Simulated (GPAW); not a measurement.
# Polarising 1T-NiS2 monolayer with a field along the normal

The dipole of the cell at several fields, atoms fixed. What does the strongest field give, and what length does the slope stand for?

**Method.** GPAW 26.7.0, plane waves (400 eV), PAW setups, PBE, 9×9 mesh, a dipole layer in the vacuum; geometry relaxed without an applied field with GPAW. The cell's area is 9.74 Å², and e/ε0 = 180.95 V Å.

What came out, but for one run:

```tsv
field (V/Å)	dipole (e Å)
−0.2	−0.0481
−0.1	−0.0241
−0.05	−0.0120
0.05	0.0120
0.1	0.0241
0.2	0.0481
0.3	?
```

Q: What is the dipole at 0.3 V/Å?

Worked answer. A line through the 6 points has the slope α = 0.241 e Å per V/Å and the intercept p₀ = −0.0000 e Å (r.m.s. residual 3.1e−05). At 0.3 V/Å it gives p = −0.0000 + 0.241 × 0.3 = 0.0722 e Å; the run gives 0.0722 e Å, so the response stays linear to 0.1 % of the induced part. Dividing by ε0 and the area: α/(ε0 A) = 0.241 × 180.95 / 9.74 = 4.47 Å, against 2.35 Å between the outer nuclei.

Caveats: This is the electronic response alone; ions that move would add to it in polar layers. No run was spin-polarised, so magnetic states weren't tested.

Measured cost of this study's runs, whether or not they are used above (GPAW, PBE, NiS2, 3 atoms, k-mesh 9×9), all on 1 thread of Arm Neoverse V2, shared host:

| run | cutoff | runs | wall time |
| --- | --- | --- | --- |
| relaxation | 600 eV | 1 | 3.8 min |
| whole script | 400 eV | 8 | 18 to 74 s each |

[Logs are printed without paths, hosts, clocks, repeated set-up lines and the standing remarks that a program may print on its own settings, such as how far it seeks lower states.]
